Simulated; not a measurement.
# 1T-CrSSe monolayer: dipole of the cell against applied field, fitted and tested on a withheld row

System: 1T-CrSSe monolayer, 1 Se, 1 Cr and 1 S in the cell. Cell as run: a = 3.325, b = 3.325, c = 20.880 Å, angles 90.0, 90.0, 120.0°, 3 atoms. From the study “1T-CrSSe monolayer in a perpendicular field”.

Method: plane-wave DFT, PBE-D4, built-in PAW; response to a field along the normal, atoms held. The program's warnings: xc potential rough in thin density. There is no gap over 0.03 eV, with or without the field. For an open d or f shell that can be the fault of a semilocal functional without a Hubbard term. Spin-orbit coupling is left out.

Computed values, one withheld:

```csv
applied field (V/Å),dipole of the cell (e·Å)
-0.05,-0.02625
0,-0.01291
0.05,0.00043
0.1,?
0.2,0.04048
0.3,0.06722
```

**Question.** What dipole of the cell should the row at applied field = 0.1 V/Å hold? Fit a suitable law to the other rows.

**Law.** In a weak field the induced dipole is proportional to the field, so the points should lie on a straight line whose intercept is the permanent dipole. In symbols, p = c0 + c1 F, with dipole of the cell in e·Å.

**Fit.** Least squares on 5 rows: the means are 0.1 for F and 0.013794 for the value; the sums about the means are Sxx = 0.085 and Sxy = 0.022699. So c1 = Sxy/Sxx = 0.267047 and c0 = 0.013794 − c1 × 0.1 = -0.0129107.

```csv
applied field (V/Å),computed,fit,computed − fit
-0.05,-0.02625,-0.026263,0.000013
0,-0.01291,-0.012911,0.000001
0.05,0.00043,0.000442,-0.000012
0.2,0.04048,0.040499,-0.000019
0.3,0.06722,0.067203,0.000017
```

The slope, 0.267 e Å²/V, is the response of the cell; times 14.40 eV Å it is a polarisability volume α of 3.85 Å³. Over the cell's area of 9.574 Å², 4πα/A = 5.05 Å, which in a slab model is d (1 − 1/ε).

**Prediction.** At applied field = 0.1 V/Å the law predicts 0.013794 e·Å. The computed value is 0.01377 e·Å, 0.000024 below the prediction (0.2 % of it). The row lies between fitted rows, so this is an interpolation. The miss is 1.8 times the rms residual of the fit, 0.000014.

Wall times in the study that this comes from, which may hold more runs than are used here (PBE-D4, spin-polarised, CrSeS, 3 atoms, k-mesh 18×18×1, cutoff 420 eV), all on 4 threads of Intel Xeon Platinum 8488C (Sapphire Rapids), shared host:

| run | runs | wall time |
| --- | --- | --- |
| SCF, bands and DOS | 2 | 17 s each |
| SCF and bands | 4 | 11 to 12 s each |

[Logs are printed without paths, hosts, clocks, repeated set-up lines and the standing remarks that a program may print on its own settings, such as how far it seeks lower states.]

[Hosts, paths, dates, database ids (printed as entryN), source tags and the programs' standing remarks are cut or masked in the printed files.]

[Maps of the electrostatic potential energy from the program leave out the sawtooth potential of an applied field or a dipole correction, so their vacuum need not be flat; planar profiles and work functions include it.]
